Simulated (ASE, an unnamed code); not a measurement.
# Convergence of a linear-scaling basis for C(110) slab, H on the bottom face, stepped (81 atoms)

Aim: test how closely localised support functions follow the reference on C(110) slab, H on the bottom face, stepped (81 atoms), and at what cost. A setting counts as converged where the r.m.s. difference of forces stays under 1 % of the r.m.s. force.

Program: the unnamed code. Level of theory: Kohn-Sham DFT, r2SCAN+D3(BJ), PAW (set soft_2), plane waves. Results are calculated unless marked as measured.

**1. Set-up**

The cell holds 81 atoms: 57 C and 24 H. Its edges and angles: a = 10.089 Å, b = 10.701 Å, c = 13.412 Å, α = 90.0°, β = 90.0°, γ = 90.0°. It derives from C (diamond-structure). Diamond-structure C (a = 3.567 Å), (110) slab of 3 atomic planes, 4 x 3 surface cells, H on the broken bonds of the bottom face, 10 Å of vacuum; the top repeat layer removed from part of the cell (two steps); displaced by a Gaussian of 0.02 Å. Regions: slab, 57 atoms (57 C); hydrogen, 24 atoms (24 H). Vacuum lies along c.

Limits known from the start: Beside vacuum, support functions can miss their usual error bounds without a warning. The main run has no spin polarisation, so any moments at edges, vacancies or dangling bonds can't form in it. Only the Γ point is sampled, in a cell whose shortest periodic width is 10 Å.

**2. Plane-wave single point**

This run is the reference for what follows, at a cutoff of 500 eV.

File input.yaml:

```yaml
crystal:
  lattice:
    - [10.089, 0.0, 0.0]
    - [0.0, 10.701, 0.0]
    - [0.0, 0.0, 13.41223]
  atoms:
    - { symbol: C, position: [0.87196, 0.17091, 0.44021] }
    - { symbol: C, position: [0.00066, 0.08152, 0.43876] }
    - { symbol: C, position: [0.99597, 0.00215, 0.53338] }
    - { symbol: C, position: [0.87532, 0.25287, 0.53375] }
    - { symbol: C, position: [0.12518, 0.16563, 0.43731] }
    - { symbol: C, position: [0.25001, 0.08638, 0.43884] }
    - { symbol: C, position: [0.24995, 0.00031, 0.53144] }
    - { symbol: C, position: [0.12378, 0.24838, 0.53225] }
    - { symbol: C, position: [0.12532, 0.16914, 0.62735] }
    - { symbol: C, position: [0.25207, 0.08262, 0.62959] }
    - { symbol: C, position: [0.87239, 0.50211, 0.44017] }
    - { symbol: C, position: [0.99824, 0.42155, 0.44025] }
    - { symbol: C, position: [0.99865, 0.33671, 0.53259] }
    - { symbol: C, position: [0.87511, 0.58217, 0.53369] }
    - { symbol: C, position: [0.37383, 0.1692, 0.43829] }
    - { symbol: C, position: [0.50214, 0.08503, 0.44065] }
    - { symbol: C, position: [0.50106, 0.99864, 0.53336] }
    - { symbol: C, position: [0.37351, 0.24954, 0.53652] }
    - { symbol: C, position: [0.37325, 0.16906, 0.62717] }
    - { symbol: C, position: [0.12288, 0.5008, 0.44093] }
    - { symbol: C, position: [0.24983, 0.41706, 0.43963] }
    - { symbol: C, position: [0.24867, 0.33538, 0.52908] }
    - { symbol: C, position: [0.12724, 0.5826, 0.53274] }
    - { symbol: C, position: [0.12348, 0.50076, 0.62662] }
    - { symbol: C, position: [0.24795, 0.41811, 0.6304] }
    - { symbol: C, position: [0.87198, 0.83653, 0.43796] }
    - { symbol: C, position: [0.99937, 0.7533, 0.4385] }
    - { symbol: C, position: [0.9993, 0.66456, 0.53303] }
    - { symbol: C, position: [0.87422, 0.91702, 0.53114] }
    - { symbol: C, position: [0.62386, 0.16447, 0.44155] }
    - { symbol: C, position: [0.74842, 0.07991, 0.43873] }
    - { symbol: C, position: [0.74767, 0.0031, 0.53344] }
    - { symbol: C, position: [0.62476, 0.25394, 0.53219] }
    - { symbol: C, position: [0.3758, 0.50166, 0.43997] }
    - { symbol: C, position: [0.50101, 0.41823, 0.43957] }
    - { symbol: C, position: [0.50301, 0.33611, 0.53415] }
    - { symbol: C, position: [0.3743, 0.58414, 0.53348] }
    - { symbol: C, position: [0.37344, 0.50008, 0.62788] }
    - { symbol: C, position: [0.12251, 0.83363, 0.44134] }
    - { symbol: C, position: [0.25414, 0.75023, 0.43849] }
    - { symbol: C, position: [0.25113, 0.66776, 0.53404] }
    - { symbol: C, position: [0.12515, 0.91718, 0.53169] }
    - { symbol: C, position: [0.12382, 0.83528, 0.62394] }
    - { symbol: C, position: [0.24876, 0.74914, 0.62884] }
    - { symbol: C, position: [0.62577, 0.50209, 0.43814] }
    - { symbol: C, position: [0.74973, 0.41639, 0.43878] }
    - { symbol: C, position: [0.74858, 0.33367, 0.53219] }
    - { symbol: C, position: [0.62613, 0.58238, 0.53021] }
    - { symbol: C, position: [0.37588, 0.82844, 0.43687] }
    - { symbol: C, position: [0.4988, 0.75014, 0.43728] }
    - { symbol: C, position: [0.49942, 0.66914, 0.53373] }
    - { symbol: C, position: [0.37763, 0.92252, 0.53143] }
    - { symbol: C, position: [0.37302, 0.8332, 0.62651] }
    - { symbol: C, position: [0.62483, 0.83623, 0.44015] }
    - { symbol: C, position: [0.75148, 0.75012, 0.4395] }
    - { symbol: C, position: [0.74771, 0.66789, 0.53342] }
    - { symbol: C, position: [0.62573, 0.91646, 0.53407] }
    - { symbol: H, position: [0.87521, 0.22488, 0.37362] }
    - { symbol: H, position: [0.0017, 0.0263, 0.37203] }
    - { symbol: H, position: [0.12744, 0.22322, 0.37175] }
    - { symbol: H, position: [0.24755, 0.02828, 0.37407] }
    - { symbol: H, position: [0.87669, 0.56172, 0.37168] }
    - { symbol: H, position: [0.0009, 0.36115, 0.37184] }
    - { symbol: H, position: [0.37393, 0.22108, 0.36931] }
    - { symbol: H, position: [0.50052, 0.01948, 0.37401] }
    - { symbol: H, position: [0.12417, 0.55703, 0.37385] }
    - { symbol: H, position: [0.25087, 0.35962, 0.37233] }
    - { symbol: H, position: [0.87586, 0.89006, 0.37205] }
    - { symbol: H, position: [0.99957, 0.69077, 0.37144] }
    - { symbol: H, position: [0.62153, 0.2247, 0.3704] }
    - { symbol: H, position: [0.75007, 0.02374, 0.37377] }
    - { symbol: H, position: [0.37246, 0.56152, 0.37359] }
    - { symbol: H, position: [0.49738, 0.3575, 0.37311] }
    - { symbol: H, position: [0.12162, 0.89514, 0.37286] }
    - { symbol: H, position: [0.25054, 0.69049, 0.37095] }
    - { symbol: H, position: [0.62165, 0.55935, 0.37634] }
    - { symbol: H, position: [0.74811, 0.3561, 0.37415] }
    - { symbol: H, position: [0.37439, 0.8925, 0.37335] }
    - { symbol: H, position: [0.50004, 0.69371, 0.37156] }
    - { symbol: H, position: [0.62602, 0.88936, 0.37453] }
    - { symbol: H, position: [0.74916, 0.69282, 0.37122] }
kpoints:
  mp_grid: { grid: [1, 1, 1] }
hamiltonian:
  xc: r2scan
  dispersion: d3bj
scf:
  occupations: { method: gaussian, width: 0.025 }
output:
  forces: true
  populations: true
  dos:
    method: { smearing: { sigma: 0.08 } }
    de: 0.1
    projected:
      site_lists:
        C: [C]
        H: [H]
        slab: [0, 1, 2, 3, 4, 5, 6, 7, 8, 9, 10, 11, 12, 13, 14, 15, 16, 17, 18, 19, 20, 21, 22, 23, 24, 25, 26, 27, 28, 29, 30, 31, 32, 33, 34, 35, 36, 37, 38, 39, 40, 41, 42, 43, 44, 45, 46, 47, 48, 49, 50, 51, 52, 53, 54, 55, 56]
        hydrogen: [57, 58, 59, 60, 61, 62, 63, 64, 65, 66, 67, 68, 69, 70, 71, 72, 73, 74, 75, 76, 77, 78, 79, 80]
  eigenvalues: true
  write_density: true
  write_potential: true
  volumetric_format: npy
```

Run with:

```bash
$ dft run input.yaml --threads 8 --pin off --max-ram 15872MiB --backend cpu --events-out ev --progress --plain --runs-dir out
```

Output:

```text
Warning: the engine holds no damping parameters fitted to this dispersion correction and functional, so the run takes those fitted to r2scan beside the three-body term, which d3bj leaves out (hamiltonian.dispersion, under Limitations)
Engine: dft, aarch64-unknown-linux-gnu
Pseudopotentials: kind: paw
Pseudopotential: C, paw, valence charge 4, recommended cutoff 500 eV (meta_gga), C.paw
Pseudopotential: H, paw, valence charge 1, recommended cutoff 500 eV (meta_gga), H.paw
[... 6 lines on functional and potentials left out ...]
Crystal: 81 atoms, lattice volume = 1448.016 Å³
Basis set: ecut = 500 eV, 36759 PW (Γ), exchange–correlation on 300×320×400 points (64 copies of the dense FFT grid, shifted against one another)
Bands: 207, of which v1, the nominal top of the filled ones, is band 126 counted from 1 (125 counted from 0)
Symmetry: 1 space group operations
Space group: P1 (ITA 1), of the structure as read, at distance tolerance 1.1e-4 Å
k-points: 1
[... 6 lines on functional and potentials left out ...]
Initial density: superposition of atomic densities (neutral atoms: chi_scale 0, normalization atom), corrected by the library's trained network
Initial wavefunctions: pseudopotential atomic-orbital guess
Functional: x = r2scan, c = r2scan; τ floored in thin density (d = 2e-4 eV/Å³)
SCF iter   1: F=—  HF=-14672.333673 eV  |F-HF|=—  |Δ(HF+E_count)|=         —  Δρ=1.61e-2  dr2=1.41e1  dr2_τ=8.39e0  ethr=1.77e-3  ⟨swp⟩=8.0  Hψ=1111  notcnv=0  defer=58
preconditioner: auto → Resta (q_TF=auto, 2.039 Å⁻¹)  ε∞=2.1  [insulator: Δε(μ)=0.403 eV  Ē_g=14.811 eV  σ=0.025 eV  W_gap=1.00  n_scr=216 (ndim 8)  ℏωp=15.5 eV  f_vac=0.572  D(μ)=0.00/eV (n_scr^D=0)  ε∞_Penn≈2.1  vacuum switching on, ρ_ref=1.6e-2 e/Å³]
SCF iter   2: F=—  HF=-14676.698958 eV  |F-HF|=—  |Δ(HF+E_count)|=    4.37e0  Δρ=4.16e-2  dr2=9.68e1  dr2_τ=2.16e0  ethr=1.77e-3  ⟨swp⟩=3.0  Hψ=340  notcnv=0  defer=72  recentre
preconditioner: auto → LDOS  [insulator: Δε(μ)=0.049 eV  Ē_g=15.009 eV  σ=0.025 eV  W_gap=0.84  n_scr=216 (ndim 8)  ℏωp=15.5 eV  f_vac=0.575  D(μ)=34.16/eV (n_scr^D=224)  ε∞_Penn≈2.1  β→1.0]
SCF iter   3: F=—  HF=-14671.599622 eV  |F-HF|=—  |Δ(HF+E_count)|=    5.10e0  Δρ=1.05e-2  dr2=5.24e0  dr2_τ=2.60e-2  ethr=1.77e-3  ⟨swp⟩=2.0  Hψ=308  notcnv=0  defer=73
SCF iter   4: F=—  HF=-14670.887196 eV  |F-HF|=—  |Δ(HF+E_count)|=   7.12e-1  Δρ=2.81e-3  dr2=2.78e-1  dr2_τ=1.95e-2  ethr=1.77e-3  ⟨swp⟩=2.0  Hψ=247  notcnv=0  defer=73
SCF iter   5: F=—  HF=-14670.863956 eV  |F-HF|=—  |Δ(HF+E_count)|=   2.32e-2  Δρ=1.44e-3  dr2=6.90e-2  dr2_τ=5.25e-3  ethr=1.10e-4  ⟨swp⟩=2.0  Hψ=231  notcnv=0  defer=73
SCF iter   6: F=—  HF=-14670.863075 eV  |F-HF|=—  |Δ(HF+E_count)|=   8.81e-4  Δρ=4.63e-4  dr2=5.71e-3  dr2_τ=2.49e-4  ethr=2.74e-5  ⟨swp⟩=2.0  Hψ=152  notcnv=0  defer=73
SCF iter   7: F=—  HF=-14670.863392 eV  |F-HF|=—  |Δ(HF+E_count)|=   3.17e-4  Δρ=2.19e-4  dr2=1.56e-3  dr2_τ=7.82e-5  ethr=2.27e-6  ⟨swp⟩=2.0  Hψ=239  notcnv=0  defer=73
SCF iter   8: F=—  HF=-14670.863403 eV  |F-HF|=—  |Δ(HF+E_count)|=   1.10e-5  Δρ=6.75e-5  dr2=1.07e-4  dr2_τ=5.74e-6  ethr=6.19e-7  ⟨swp⟩=2.0  Hψ=141  notcnv=0  defer=73
SCF iter   9: F=—  HF=-14670.863425 eV  |F-HF|=—  |Δ(HF+E_count)|=   2.14e-5  Δρ=2.53e-5  dr2=1.52e-5  dr2_τ=1.54e-6  ethr=4.26e-8  ⟨swp⟩=2.0  Hψ=240  notcnv=0  defer=73
SCF iter  10: F=—  HF=-14670.862598 eV  |F-HF|=—  |Δ(HF+E_count)|=   8.27e-4  Δρ=7.35e-6  dr2=9.30e-7  dr2_τ=1.09e-7  ethr=6.04e-9  ⟨swp⟩=3.0  Hψ=347  notcnv=0  defer=73
SCF iter  11: F=—  HF=-14670.862599 eV  |F-HF|=—  |Δ(HF+E_count)|=   8.39e-7  Δρ=2.91e-6  dr2=2.33e-7  dr2_τ=1.56e-8  ethr=3.69e-10  ⟨swp⟩=2.0  Hψ=214  notcnv=0  defer=73
SCF iter  12: F=-14670.862599 eV  HF=-14670.862599 eV  |F-HF|=9.16e-9  |Δ(HF+E_count)|=   1.06e-7  Δρ=9.90e-7  dr2=1.76e-8  dr2_τ=2.06e-9  ethr=3.97e-11  ⟨swp⟩=30.0  Hψ=2398  notcnv=0
SCF 1 converged in 12 iterations: F = -14670.862599 eV  dr2 = 1.76e-8
  greatest PAW one-centre occupation: 0.684 electrons in one spin orbital (limit 2), on the C atom at site 42 (counted from 0), in its partial waves of l = 0
WARN: The output density's exchange-correlation potential varies sharply where the density is thin. Do not read a vacuum level from v_tot or v_xc, or from such a field of the output density. On a cell that repeats whose density bears no net charge and no dipole along the vacuum's axis use v_es (v_loc + v_h of the components); [...]
SCF converged after 12 iterations
Free energy (F): -14670.862599 eV
Harris-Foulkes:  -14670.862599 eV  (|F-HF|=9.16e-9)
Internal energy: -14670.862599 eV  (E = F + TS)
E sigma→0 (E₀):  -14670.862599 eV
Fermi energy:    -0.459200 eV
--- Per-component energies (eV) ---
  E_band       = -2276.548218
  E_kinetic    = 5391.752956
  E_local      = -68678.218538  (includes V_loc(G=0)·N_el)
  E_nonlocal   = 1540.279443
  E_hartree    = 31806.664772
  E_xc         = -2878.477914
  E_vxc        = -3988.156799  (∫ρ·V_xc dr)
  E_paw        = -5741.636976  (= ΣΔE_a)
  E_vpaw       = -375.260509  (= ΣTr[D̂ρ^β])
  E_aug_tail   = -0.012198  (compensation charges beyond the density's cutoff)
  E_vtau       = 219.730674  (kinetic-family band-sum trace: ∫τ·v_τ [+ j·A + Jᵃ·Aᵃ] dr)
  E_ewald      = 23893.243347
  E_disp       = -3.045387  (pairwise vdW)
  E_core_change = -1.412103  (= ΣΔE_core)
  E_smearing   = -0.000000  (= −TS)
  E_closure    = -0.000000  (closes the sum)
  Σ components = -14670.862599   (vs F -14670.862599, Δ=0.00e0)
--- Forces (eV/Å), atoms counted from 1 ---
  atom   1  C      0.86992594    -4.60754806     1.85469478
  atom   2  C     -1.19418502     3.23459403     1.85092983
  atom   3  C      1.50879598    -2.49917795    -1.60201892
  atom   4  C     -0.57793310     4.47856165    -1.52017447
  atom   5  C     -0.42579654    -1.24910880     1.27255900
  atom   6  C      0.02198475     1.12110223     1.10505722
  atom   7  C      0.32137074    -0.87908346     1.54193004
  atom   8  C     -0.88719468     1.92368933     0.89298535
  atom   9  C      2.65790234    -3.20656657    -0.88440582
  atom  10  C     -0.35531496     5.55242163    -3.49584161
  atom  11  C      0.63516242    -2.51384505     0.64049358
  atom  12  C     -0.23408885     0.10553320     0.69373594
  atom  13  C      0.57990346    -2.67340051    -0.95812143
  atom  14  C     -0.31451581     5.27038839    -1.23472214
[...]
atom  80  H      0.06588731     1.14353104    -1.33195335
  atom  81  H      0.04806820     0.13288225     0.07480809
  max |Σ_I F_I| component: 6.94e-5 eV/Å
--- Band table (eV) ---
  k-point 0: bands = ["-21.1017", "-20.1523", "-20.0695", "-19.8678", [... 191 levels ...], "8.4070", "8.4619", "8.5399", "8.5718", "8.6476", "8.7447", "8.7929", "8.8250", "8.8460", "8.8908", "8.9007", "8.9535"]
--- Löwdin populations: 81 sites ---
  site symbol       q [e]
     0      C      4.0895
     1      C      4.1025
     2      C      4.0122
[...]
80      H      0.8659
  spilling = 0.008312 (of n_electrons = 252.000000)
```

Wall time 24 s (8 threads of Arm Neoverse V1, shared host); peak memory 3.3 GiB.

In the SCF lines HF is the Harris–Foulkes energy and dr2 the Hartree energy of the density residual, in eV; the loop may stop once dr2 is under the threshold and the program's other checks hold. Hψ counts applications of the Hamiltonian.

The program notes that the exchange-correlation potential is rough where the density is thin. Further notices: dispersion damping borrowed.

The run gave:

```yaml
free_energy: -14670.8626 eV
free_energy_per_atom: -181.1218 eV/atom
scf_cycles: 12
r_m_s_force_component: 1.866 eV/Å
longest_force: 6.674 eV/Å
fermi_energy: -0.4592 eV
spacing_of_highest_filled_and_lowest_empty_level: 0.3149 eV
spilling_of_the_projection: 0.008312
```

Neighbours are counted within 1.85 Å (C-C), 1.34 Å (C-H).

Length of the force by element and coordination:

| element | coordination | atoms | mean length of the force (eV/Å) | spread | least | most |
| --- | --- | --- | --- | --- | --- | --- |
| C | all | 57 | 3.47 | 1.54 | 0.740 | 6.67 |
| C | 2 | 6 | 4.36 | 0.216 | 4.11 | 4.74 |
| C | 3 | 18 | 4.48 | 1.47 | 1.84 | 6.67 |
| C | 4 | 33 | 2.76 | 1.31 | 0.740 | 5.52 |
| H | all | 24 | 0.867 | 0.510 | 0.160 | 2.43 |

Löwdin charges by element and coordination (they lack the spilled electrons, 0.026 e an atom on average):

| element | coordination | atoms | mean charge (e) | spread | least | most |
| --- | --- | --- | --- | --- | --- | --- |
| C | all | 57 | -0.028 | 0.063 | -0.117 | 0.0919 |
| C | 2 | 6 | -0.046 | 0.0076 | -0.0577 | -0.0336 |
| C | 3 | 18 | 0.018 | 0.0273 | -0.0205 | 0.0649 |
| C | 4 | 33 | -0.0498 | 0.0689 | -0.117 | 0.0919 |
| H | all | 24 | 0.154 | 0.0141 | 0.127 | 0.181 |

By region:

| region | atoms | mean length of the force (eV/Å) |
| --- | --- | --- |
| slab | 57 | 3.47 |
| hydrogen | 24 | 0.867 |

Density of states as counts of states in windows of 1 eV (from the Fermi level), total and the larger projections:

| from (eV) | to (eV) | total | slab | C p | C s | H s | hydrogen |
| --- | --- | --- | --- | --- | --- | --- | --- |
| -18 | -17 | 2.7 | 2.6 | 0.8 | 1.8 | 0.1 | 0.1 |
| -17 | -16 | 5.8 | 5.5 | 2.0 | 3.5 | 0.3 | 0.3 |
| -16 | -15 | 17.5 | 16.5 | 6.0 | 10.5 | 0.8 | 0.8 |
| -15 | -14 | 8.0 | 7.4 | 2.9 | 4.4 | 0.6 | 0.6 |
| -14 | -13 | 0.8 | 0.8 | 0.4 | 0.4 | 0.0 | 0.0 |
| -13 | -12 | 11.9 | 11.0 | 5.7 | 5.2 | 0.8 | 0.8 |
| -12 | -11 | 17.3 | 15.2 | 9.6 | 5.6 | 1.9 | 1.9 |
| -11 | -10 | 10.0 | 8.9 | 5.8 | 3.1 | 1.0 | 1.0 |
| -10 | -9 | 7.0 | 6.1 | 4.7 | 1.4 | 0.8 | 0.8 |
| -9 | -8 | 19.6 | 17.3 | 14.7 | 2.6 | 2.1 | 2.1 |
| -8 | -7 | 17.1 | 14.7 | 13.2 | 1.6 | 2.2 | 2.2 |
| -7 | -6 | 24.4 | 22.1 | 19.9 | 2.1 | 2.2 | 2.2 |
| -6 | -5 | 20.9 | 18.5 | 17.4 | 1.1 | 2.2 | 2.2 |
| -5 | -4 | 23.0 | 21.1 | 20.3 | 0.8 | 1.8 | 1.8 |
| -4 | -3 | 11.9 | 10.9 | 10.6 | 0.4 | 0.9 | 0.9 |
| -3 | -2 | 7.3 | 7.1 | 6.8 | 0.4 | 0.1 | 0.1 |
| -2 | -1 | 10.1 | 9.5 | 8.8 | 0.7 | 0.5 | 0.5 |
| -1 | 0 | 18.7 | 17.8 | 16.0 | 1.8 | 0.6 | 0.6 |
| 0 | 1 | 14.4 | 13.8 | 11.9 | 1.9 | 0.5 | 0.5 |
| 1 | 2 | 3.8 | 3.6 | 3.0 | 0.6 | 0.2 | 0.2 |
| 2 | 3 | 11.8 | 11.2 | 10.1 | 1.1 | 0.4 | 0.4 |
| 3 | 4 | 3.0 | 0.9 | 0.6 | 0.3 | 0.7 | 0.7 |
| 4 | 5 | 6.9 | 1.9 | 1.1 | 0.8 | 1.8 | 1.8 |

The curve was stored every 0.100 eV, coarse against its broadening of 0.08 eV, so these counts are rough.

Between -21 and -18 eV lie 18 more states.

The levels nearest the highest filled one (over half full), pooled over k-points and spins:

| level less the highest filled one (eV) | occupation |
| --- | --- |
| -0.545 | 2 |
| -0.233 | 2 |
| -0.145 | 2 |
| -0.115 | 2 |
| -0.0405 | 2 |
| 0 | 2 |
| 0.315 | 0 |
| 0.350 | 0 |
| 0.587 | 0 |
| 0.632 | 0 |
| 0.828 | 0 |
| 0.868 | 0 |

Planar average of the electrostatic potential energy along the normal, with the Fermi level as zero, after a running mean with a triangular window 4 Å wide at its base:

| height (Å) | potential energy (eV) |
| --- | --- |
| 0.0 | 4.79 |
| 0.4 | 4.63 |
| 0.8 | 4.46 |
| 1.1 | 4.35 |
| 1.5 | 4.18 |
| 1.9 | 4.01 |
| 2.3 | 3.83 |
| 2.7 | 3.60 |
| 3.1 | 3.21 |
| 3.4 | 2.81 |
| 3.8 | 1.85 |
| 4.2 | 0.31 |
| 4.6 | -1.61 |
| 5.0 | -3.75 |
| 5.4 | -6.03 |
| 5.6 | -7.46 |
| 6.0 | -8.82 |
| 6.4 | -9.17 |
| 6.8 | -8.94 |
| 7.2 | -7.84 |
| 7.6 | -5.74 |
| 7.9 | -4.13 |
| 8.3 | -1.90 |
| 8.7 | 0.27 |
| 9.1 | 2.36 |
| 9.5 | 3.89 |
| 9.9 | 4.81 |
| 10.2 | 5.23 |
| 10.6 | 5.61 |
| 11.0 | 5.69 |
| 11.4 | 5.60 |
| 11.8 | 5.45 |
| 12.2 | 5.29 |
| 12.5 | 5.18 |
| 12.9 | 5.02 |
| 13.3 | 4.85 |

Electrostatic potential energy in the cb plane at fractional x = 0.122, with atoms of C and H within 0.2 Å of it. With pseudopotentials it is smooth inside the atoms' cores, unlike the true potential.

Ten even steps from '0' (-54 eV) to '9' (6 eV), each cell a mean:
```
99999999999999999985468999999999999999
99999999999997578860016899999999999999
99999999999986154462126447999999999999
99999999999998730037773004899999999999
99999999999999851158885116999999999999
99999999999999987789998779999999999999
99999999999999999999999999999999999999
99999999999999999998899999999999999999
99999999999999999986468999999999999999
99999999999998688871016899999999999999
99999999999986154462026447999999999999
99999999999998730037774003899999999999
99999999999999851158985115899999999999
99999999999999987789998778999999999999
99999999999999999999999999999999999999
99999999999999999998899999999999999999
99999999999999999986468999999999999999
99999999999998688871016899999999999999
99999999999985154562026447999999999999
99999999999998630047774003899999999999
99999999999999841158986115999999999999
99999999999999987789998778999999999999
99999999999999999899999999999999999999
99999999999999999998899999999999999999
```
Columns run along c (13.4 Å; values clipped at the 3rd and 97th percentile), rows up along b (10.7 Å). Atoms in or near the plane, at fractional coordinates: C at (0.44, 0.17), C at (0.53, 0.25), C at (0.63, 0.17), C at (0.44, 0.50), C at (0.53, 0.58), C at (0.63, 0.50), C at (0.44, 0.83), C at (0.53, 0.92), C at (0.62, 0.84), H at (0.37, 0.22), H at (0.37, 0.56), H at (0.37, 0.90).

(Part 1 of 2 ends here.)

[Logs are printed without paths, hosts, clocks, repeated set-up lines and the standing remarks that a program may print on its own settings, such as how far it seeks lower states.]

[Hosts, paths, dates, database ids (printed as entryN), source tags and the programs' standing remarks are cut or masked in the printed files.]
